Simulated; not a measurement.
# Bi2Te2S quintuple layer monolayer in a perpendicular field, part 2 of 2

What dipole does a perpendicular field induce in the Bi2Te2S quintuple layer monolayer, and does the gap follow? A positive field points along +c.

Plane-wave DFT, PBE-D3(BJ), built-in PAW.

So far. Step 2 (Relaxation): The lattice constant a goes from 4.250 to 4.228 Å.

## (3) Atoms held, field 0

A sawtooth potential applies the field, turning back in the middle of the vacuum. With the dipole correction the typed value is the field outside the slab. The induced dipole is small, so the SCF threshold is tight.

The cell differs from the one that the last finished run ended in (c 45.400 → 25.063 Å).

input.yaml reads:

```yaml
crystal:
  lattice:
    - [4.2277617873, 0.0, 0.0]
    - [-2.1138808936, 3.6613491089, 0.0]
    - [0.0, 0.0, 25.0629675149]
  atoms:
    - { symbol: Te, position: [0.3333333333, 0.6666666667, 0.3590955458] }
    - { symbol: Bi, position: [0.6666666667, 0.3333333333, 0.4308445162] }
    - { symbol: S, position: [0.0, 0.0, 0.5] }
    - { symbol: Bi, position: [0.3333333333, 0.6666666667, 0.5691554838] }
    - { symbol: Te, position: [0.6666666667, 0.3333333333, 0.6409044542] }
kpoints:
  mp_grid: { grid: [12, 12, 1] }
  band_path:
    path: [[0, 0, 0], [0.5, 0, 0], [0.33333333, 0.33333333, 0], [0, 0, 0]]
    npoints: 16
hamiltonian:
  xc: pbe
  dispersion: d3bj
scf:
  occupations: { method: fermi_dirac, width: 0.02585 }
  convergence: { dr2_threshold: 1.0e-10 }
efield:
  axis: 3
  dipole_correction: true
  ramp_position: 0.97
  ramp_width: 0.06
  amplitude: 0
output:
  dos: { projected: true, e_range: [-6, 5] }
  write_potential: true
  write_density: true
  volumetric_format: npy
  elf: true
```

Run with:

```sh
> dft run input.yaml --threads 2 --pin off --max-ram 3072MiB --backend cpu --events-out ev --progress --plain --runs-dir out
```

Numbers of over 12 decimals in the logs are rounded to 6 here.

What it wrote:

```text
[...]
Crystal: 5 atoms, lattice volume = 387.957 Å³
Basis set: ecut = 420 eV, 7553 PW (Γ)
Bands: 41, of which v1, the nominal top of the filled ones, is band 34 counted from 1 (33 counted from 0)
Symmetry: 6 space group operations
k-points: 19 of 144 (time reversal used)
[...]
SCF iter   1: F=—  HF=-39658.209834 eV  |F-HF|=—  |Δ(HF+E_count)|=         —  Δρ=1.23e-3  dr2=7.02e-2  ethr=1.77e-3  p=0.000 e·Å  D=8.32e-14 V/Å  ΔV_dip=-0.00 eV  dr2_dipole=5.06e-8  V_vac-E_F(+/−)=4.69/4.69 eV  ⟨swp⟩=11.6  Hψ=4097  notcnv=0
efield: sawtooth ramp at fractional position 0.9700 (set: `efield.ramp_position`, or a place that a band, a saddle search or an elastic batch's reference lends), width 0.0600; the density the first Hamiltonian is built on has a dipole p = 0.000 e·Å; the dipole correction subtracts the counter field D = 8.32e-14 V/Å, which shifts the + side's vacuum level by -0.00 eV against the − side's; the planar-averaged density in the ramp window peaks in size at 2.6e-6 e/Å³
[...]
SCF iter   2: F=—  HF=-39658.217424 eV  |F-HF|=—  |Δ(HF+E_count)|=   7.59e-3  Δρ=1.71e-3  dr2=1.12e-1  ethr=1.03e-4  p=-0.000 e·Å  D=-4.48e-5 V/Å  ΔV_dip=0.00 eV  dr2_dipole=8.70e-7  V_vac-E_F(+/−)=4.93/4.93 eV  ⟨swp⟩=3.1  Hψ=1254  notcnv=0  defer=26
[...]
SCF iter  11: F=-39658.207576 eV  HF=-39658.207576 eV  |F-HF|=7.28e-12  |Δ(HF+E_count)|=  6.04e-10  Δρ=9.37e-8  dr2=8.25e-11  ethr=1.00e-12  p=-0.000 e·Å  D=-8.17e-8 V/Å  ΔV_dip=0.00 eV  dr2_dipole=8.63e-13  V_vac-E_F(+/−)=4.88/4.88 eV  ⟨swp⟩=12.1  Hψ=2737  notcnv=0
SCF 1 converged in 11 iterations: F = -39658.207576 eV  dr2 = 8.25e-11
[...]
NSCF: frozen V_eff on 49 k-points
efield: sawtooth ramp at fractional position 0.9700 (kept from the solve that this one continues, or follows in the run), width 0.0600; the density the first Hamiltonian is built on has a dipole p = -0.000 e·Å; the dipole correction subtracts the counter field D = -8.17e-8 V/Å, which shifts the + side's vacuum level by +0.00 eV against the − side's; the planar-averaged density in the ramp window peaks in size at 1.3e-6 e/Å³
WARN: The output density's exchange-correlation potential varies sharply where the density is thin. Do not read a vacuum level from v_tot or v_xc, or from such a field of the output density. On a cell that repeats whose density bears no net charge and no dipole along the vacuum's axis use v_es (v_loc + v_h of the components); under efield.dipole_correction with no amplitude use v_es + v_field, which holds any externa [...]
SCF converged after 11 iterations
Free energy (F): -39658.207576 eV
[...]
Internal energy: -39658.207576 eV  (E = F + TS)
E sigma→0 (E₀):  -39658.207576 eV
Fermi energy:    0.646448 eV
Dipole field:    D = -0.000001 V/Å  (p = -0.000002 e·Å, saw-weighted, corrected)
Work function:   Φ+ = 4.8767 eV   Φ− = 4.8767 eV
Levels:          The Fermi level and band energies are counted from a zero that moves with the ramp; work functions are not
[...]
--- Band table (eV; the first three rows and the last of 19) ---
  k-point 0: bands = [... 30 lower, -0.4045, -0.2846, -0.1289, -0.1289, 1.1155, 1.9692, 1.9692, 2.7341, ... 3 higher]
  k-point 1: bands = [... 30 lower, -0.5776, -0.4886, -0.1802, 0.1266, 1.5224, 1.9984, 2.0923, 2.8726, ... 3 higher]
  k-point 2: bands = [... 30 lower, -0.7414, -0.3117, -0.2717, -0.1405, 1.7317, 2.3690, 2.5594, 3.0255, ... 3 higher]
  k-point 18: bands = [... 30 lower, -2.0318, -1.2674, -0.3740, -0.3740, 2.1156, 3.2773, 3.2773, 3.8416, ... 3 higher]
```

The job ended after 22 s (2 threads of Intel Xeon Platinum 8375C at 2.90GHz (Ice Lake), shared host; peak memory 0.95 GiB).

Reading the cycles: dr2 is the Hartree energy of the density residual (eV), the measure of convergence; HF is the Harris–Foulkes estimate of the energy, which meets the free energy F at convergence.

Numbers from this step:

```yaml
gap_on_the_k_mesh: 0.9889 eV
dipole_along_the_normal: -2.10e-6 e·Å
gap_along_the_path: 0.9850 eV
smallest_direct_gap_along_the_path: 1.244 eV
ionisation_energy_upper_face: 5.393 eV
electron_affinity_upper_face: 4.408 eV
gap_the_smaller_of_path_and_mesh: 0.9850 eV
```

Running mean over a fixed 2.6 Å (it still follows the layers) of the planar mean; the ramp of the sawtooth is left out. Electron's electrostatic potential energy less the Fermi level against z:

```csv
z (Å),electron's electrostatic potential energy less the Fermi level (eV)
3.5,4.88
4.0,4.88
4.5,4.88
5.0,4.87
5.5,4.86
6.0,4.82
6.5,4.64
7.0,3.97
7.5,3.01
8.0,2.26
8.5,0.904
9.0,-0.814
9.5,-3.24
10.0,-5.02
10.5,-5.80
11.0,-5.98
11.5,-5.84
12.0,-4.55
12.5,-3.23
13.0,-4.31
13.5,-5.78
14.0,-5.97
14.5,-5.85
15.0,-5.17
15.5,-3.52
16.0,-1.09
16.5,0.714
17.0,2.13
17.5,2.93
18.0,3.83
18.5,4.60
19.0,4.81
19.5,4.86
20.0,4.87
20.5,4.88
21.0,4.88
21.5,4.88
```

The density of states has structure finer than the step of the table below, so its rows give means over 0.25 eV, whole bins alone (the curve runs from -6 to 2.46 eV). Peaks (eV: height): -2.440: 8.85, -1.620: 10.6, -1.420: 13.3, -1.340: 12.0, -0.980: 9.11, -0.900: 8.59, -0.820: 13.5.

Table of density of states by energy, zero at the Fermi level of the run, which the smearing sets inside the gap; means over each step:

```csv
energy (eV),density of states (states/eV a cell)
-5.50,0
-5.25,0.685
-5.00,1.83
-4.75,2.01
-4.50,2.02
-4.25,2.03
-4.00,2.67
-3.75,3.89
-3.50,4.69
-3.25,4.34
-3.00,3.57
-2.75,4.09
-2.50,5.24
-2.25,4.07
-2.00,2.86
-1.75,4.37
-1.50,5.93
-1.25,7.02
-1.00,5.30
-0.75,4.95
-0.50,0.696
-0.25,0
0.00,0
0.25,0
0.50,0.0248
0.75,0.144
1.00,0.842
1.25,2.44
1.50,4.06
1.75,4.78
2.00,4.07
2.25,4.52
```

Projected DOS per atom over height of the atomic layer and energy from the Fermi level. Layers: Te Bi S Bi Te from below.

Ten even steps from '0' (0.00 states/eV) to '9' (1.79 states/eV), each cell a mean:
```
47074
46064
46164
12021
00000
00000
00000
00000
81718
92829
91819
52125
74347
53535
33633
44744
13631
12421
12321
12321
00000
00000
```
Columns: height of the atomic layer (Å) from 9 to 16.1; rows upwards: energy from the Fermi level (eV) from -5.96 to 2.41.

Electronic bands along the path, in eV, zero at the Fermi level of the run, which the smearing sets inside the gap:

```csv
point,band 31,band 32,band 33,band 34,band 35,band 36,band 37,band 38
Γ,-1.05,-0.93,-0.78,-0.78,0.47,1.32,1.32,2.09
halfway,-1.70,-1.62,-1.03,-0.64,0.99,1.97,2.46,2.58
M,-2.21,-1.60,-1.24,-1.24,1.26,2.07,2.08,2.87
halfway,-2.48,-1.60,-1.43,-0.87,1.80,1.87,2.36,3.12
K,-2.68,-1.91,-1.02,-1.02,1.47,2.63,2.63,3.20
halfway,-1.88,-1.44,-0.88,-0.84,1.64,1.75,2.21,2.77
Γ,-1.05,-0.93,-0.78,-0.78,0.47,1.32,1.32,2.09
```

Electrostatic potential energy in the ca plane at fractional y = 0.333, with atoms of Bi and Te within 0.2 Å of it. With pseudopotentials it is smooth inside the atoms' cores, unlike the true potential.

Values in eV, 6 rows by 16 columns, each cell a mean:
```
  6   6   6   6   6   5   4   2 -10 -16   1   4   2  -3 -11   0
  6   6   6   6   6   5   5   1 -28 -35  -4   4   3  -8   4  -7
  6   6   6   6   6   5   5   2 -26 -34  -3   4   3  -9  -1  -7
  6   6   6   6   6   5   4   2  -4  -7   2   3   1  -1  -7   2
  6   6   6   6   5   5   2  -2   2   3   3   1  -3   0   4   5
  6   6   6   6   6   5   3  -1   2   2   3   2  -2   1   3   5
```
Columns run along c (16.0 Å, from fractional 0.08 to 0.71 of the cell; values clipped at the 3rd and 97th percentile), rows up along a (4.2 Å). Atoms in or near the plane, at fractional coordinates: Bi at (0.43, 0.67), Te at (0.64, 0.67).

Valence density in the ca plane at fractional y = 0.333, with atoms of Bi and Te within 0.2 Å of it. It is the smooth field of the valence electrons, not physical close to the nuclei.

Ten steps, logarithmic in the rise over the least value, from '0' (0 e/Å³) to '9' (15 e/Å³), each cell a mean:
```
00000000000000111122221111001111222221000000
00000000000000011245543110000012345532100000
00000000000000001367774210000012479863100000
00000000000000001368875210000012489973100000
00000000000000001357764210000012378853100000
00000000000000011235542110000012244432100000
00000000000000111122221111111111222211000000
00000000000001121111111111111111111100000000
00000000000011222110001122212221110000000000
00000000000011222110001122212221110000000000
00000000000001111111111111111111111110000000
```
Columns run along c (16.0 Å, from fractional 0.15 to 0.78 of the cell), rows up along a (4.2 Å). Atoms in or near the plane, at fractional coordinates: Bi at (0.43, 0.67), Te at (0.64, 0.67).

ELF in the ca plane at fractional y = 0.333, with atoms of Bi and Te within 0.2 Å of it. It is the smooth field of the valence electrons, not physical close to the nuclei.

Values, 6 rows by 16 columns, each cell a mean:
```
0.00 0.00 0.00 0.00 0.00 0.06 0.27 0.38 0.36 0.39 0.23 0.13 0.19 0.54 0.53 0.70
0.00 0.00 0.00 0.00 0.00 0.01 0.04 0.16 0.31 0.27 0.31 0.03 0.21 0.44 0.10 0.65
0.00 0.00 0.00 0.00 0.00 0.01 0.07 0.19 0.34 0.32 0.28 0.04 0.20 0.48 0.20 0.67
0.00 0.00 0.00 0.00 0.01 0.12 0.40 0.48 0.36 0.33 0.25 0.19 0.21 0.50 0.59 0.63
0.00 0.00 0.00 0.00 0.03 0.30 0.65 0.62 0.37 0.14 0.53 0.40 0.29 0.26 0.24 0.13
0.00 0.00 0.00 0.00 0.02 0.26 0.63 0.62 0.37 0.16 0.47 0.36 0.28 0.31 0.37 0.25
```
Columns run along c (16.0 Å, from fractional 0.08 to 0.71 of the cell), rows up along a (4.2 Å). Atoms in or near the plane, at fractional coordinates: Bi at (0.43, 0.67), Te at (0.64, 0.67).

The gap is 0.98 eV, with the valence edge 5.39 eV and the conduction edge 4.41 eV under the upper vacuum level. Spin-orbit coupling, left out in this run, matters for the bands of elements this heavy.

## (4) Atoms held, field 0.1 V/Å

Changes to input.yaml since step 3:

```diff
@@ -27,5 +27,4 @@
   ramp_width: 0.06
-  amplitude: 0
+  amplitude: 0.1
 output:
-  dos: { projected: true, e_range: [-6, 5] }
   write_potential: true
@@ -33,2 +32 @@
   volumetric_format: npy
-  elf: true
```

What it wrote:

```text
[...]
Crystal: 5 atoms, lattice volume = 387.957 Å³
Basis set: ecut = 420 eV, 7553 PW (Γ)
Bands: 41, of which v1, the nominal top of the filled ones, is band 34 counted from 1 (33 counted from 0)
Symmetry: 6 space group operations
k-points: 19 of 144 (time reversal used)
[...]
k-point 0: bands = [... 30 lower, -0.4054, -0.2847, -0.1290, -0.1290, 1.1150, 1.9686, 1.9686, 2.7336, ... 3 higher]
  k-point 1: bands = [... 30 lower, -0.5779, -0.4894, -0.1804, 0.1262, 1.5218, 1.9978, 2.0918, 2.8721, ... 3 higher]
  k-point 2: bands = [... 30 lower, -0.7421, -0.3125, -0.2720, -0.1406, 1.7311, 2.3684, 2.5584, 3.0250, ... 3 higher]
  k-point 18: bands = [... 30 lower, -2.0278, -1.2678, -0.3748, -0.3741, 2.1150, 3.2752, 3.2780, 3.8411, ... 3 higher]
[key lines of the parts left out:]
SCF converged after 14 iterations
Free energy (F): -39658.211604 eV
Fermi energy:    0.646006 eV
Dipole field:    D = 0.037566 V/Å  (p = 0.080542 e·Å, saw-weighted, corrected)
```

The job ended after 24 s (2 threads; peak memory 0.83 GiB).

The dipole is 0.0805 e·Å, and the gap 0.985 eV.

## (5) Single point, field -0.1 V/Å

Changes to input.yaml since step 4:

```diff
@@ -27,3 +27,3 @@
   ramp_width: 0.06
-  amplitude: 0.1
+  amplitude: -0.1
 output:
```

What it wrote:

```text
[...]
Crystal: 5 atoms, lattice volume = 387.957 Å³
Basis set: ecut = 420 eV, 7553 PW (Γ)
Bands: 41, of which v1, the nominal top of the filled ones, is band 34 counted from 1 (33 counted from 0)
Symmetry: 6 space group operations
k-points: 19 of 144 (time reversal used)
[...]
k-point 0: bands = [... 30 lower, -0.4054, -0.2847, -0.1290, -0.1290, 1.1150, 1.9686, 1.9686, 2.7336, ... 3 higher]
  k-point 1: bands = [... 30 lower, -0.5779, -0.4894, -0.1804, 0.1262, 1.5218, 1.9978, 2.0918, 2.8721, ... 3 higher]
  k-point 2: bands = [... 30 lower, -0.7421, -0.3125, -0.2720, -0.1406, 1.7311, 2.3684, 2.5584, 3.0250, ... 3 higher]
  k-point 18: bands = [... 30 lower, -2.0278, -1.2678, -0.3748, -0.3741, 2.1150, 3.2752, 3.2780, 3.8411, ... 3 higher]
[key lines of the parts left out:]
SCF converged after 14 iterations
Free energy (F): -39658.211604 eV
Fermi energy:    0.646006 eV
Dipole field:    D = -0.037567 V/Å  (p = -0.080543 e·Å, saw-weighted, corrected)
```

It took 24 s on 2 threads; peak memory 0.85 GiB.

The dipole is -0.0805 e·Å, and the gap 0.985 eV.

## (6) Response, atoms held

This step: plane-wave DFT, PBE-D3(BJ), built-in PAW; response to a field along the normal, atoms held.

The dipoles give the slope, and the difference of two potentials shows where the field is screened.

This step gave:

```yaml
equivalent_conductor_thickness_p_eps_0ae: 9.415 Å
distance_between_the_outer_atoms: 7.063 Å
```

Table of dipole of the cell by applied field:

```csv
applied field (V/Å),dipole of the cell (e·Å)
-0.1000,-0.0805
0.0000,-2.1e-6
0.1000,0.0805
```

Local field over the applied field, running mean. From the potentials at -0.1 and 0.1 V/Å; running mean over 2.5 Å. The local field over applied field by z:

```csv
z (Å),local field over applied field
4.5,0.998
5.0,0.993
5.5,0.981
6.0,0.949
6.5,0.880
7.0,0.755
7.5,0.591
8.0,0.413
8.5,0.243
9.0,0.109
9.5,0.0368
10.0,0.0166
10.5,0.0197
11.0,0.0317
11.5,0.0464
12.0,0.0547
12.5,0.0557
13.0,0.0551
13.5,0.0480
14.0,0.0336
14.5,0.0209
15.0,0.0162
15.5,0.0323
16.0,0.0955
16.5,0.224
17.0,0.390
17.5,0.569
18.0,0.736
18.5,0.867
19.0,0.943
19.5,0.978
20.0,0.992
20.5,0.997
21.0,0.999
```

Electrons, planar mean, per unit field. The induced electron density by z:

z (Å), induced electron density (e/Å³ per V/Å) and a bar from the least value:
```
      4.5    0.00001 ###############
      5.0    0.00003 ###############
      5.5    0.00009 ###############
      6.0    0.00025 ################
      6.5    0.00064 ##################
      7.0    0.00149 ######################
      7.5    0.00282 ############################
      8.0    0.00317 ##############################
      8.5    0.00156 ######################
      9.0    0.00084 ###################
      9.5    0.00040 #################
     10.0   -0.00010 ##############
     10.5   -0.00066 ############
     11.0   -0.00022 ##############
     11.5    0.00005 ###############
     12.0    0.00008 ###############
     12.5    0.00001 ###############
     13.0   -0.00007 ##############
     13.5   -0.00006 ##############
     14.0    0.00015 ###############
     14.5    0.00067 ##################
     15.0    0.00020 ################
     15.5   -0.00041 #############
     16.0   -0.00073 ###########
     16.5   -0.00145 ########
     17.0   -0.00305 
     17.5   -0.00297 
     18.0   -0.00164 #######
     18.5   -0.00071 ###########
     19.0   -0.00028 #############
     19.5   -0.00010 ##############
     20.0   -0.00004 ###############
     20.5   -0.00001 ###############
     21.0    0.00000 ###############
```

The smaller of the gaps on the path and on the k-mesh, counted as 0 under 0.03 eV. The gap stays at 0.985 eV for applied field from -0.1 to 0.1 V/Å.

By hand: between -0.1 and 0.1 V/Å the dipole changes by 0.1611 e·Å, a slope of 0.8054 e·Å²/V. A perfect conductor of thickness t has p = ε₀AEt, so t = 180.95 × 0.8054 / 15.479 = 9.42 Å (e/ε₀ = 180.95 V·Å, A in Å²).

The induced dipole is that of a conductor 9.42 Å thick.

## (7) Results

```json
{"gap without field": "0.985 eV", "ionisation energy, upper face": "5.39 eV", "electron affinity, upper face": "4.41 eV", "equivalent conductor thickness, atoms held": "9.42 Å"}
```

In words: The induced dipole equals that of a perfect conductor 9.42 Å thick, while the outer atoms lie 7.06 Å apart; an out-of-plane ε follows only once a thickness t is chosen, by 1 − 1/ε = 9.42 Å / t. The gap stays within 0.01 eV of 0.98 eV over the fields run, up to 0.1 V/Å in size. Semilocal functionals give gaps that are too small, and excitons are not included. Spin-orbit coupling is left out, which matters for the bands of elements this heavy.

[Logs are printed without paths, hosts, clocks, repeated set-up lines and the standing remarks that a program may print on its own settings, such as how far it seeks lower states.]

[Hosts, paths, dates, database ids (printed as entryN), source tags and the programs' standing remarks are cut or masked in the printed files.]

[Maps of the electrostatic potential energy from the program leave out the sawtooth potential of an applied field or a dipole correction, so their vacuum need not be flat; planar profiles and work functions include it.]

[The density of states shown here was stored with 400 of the rows of the run's finer table, so its peaks can read low, often by over a quarter, or be missed, and its means over a window can be off by a tenth or more.]
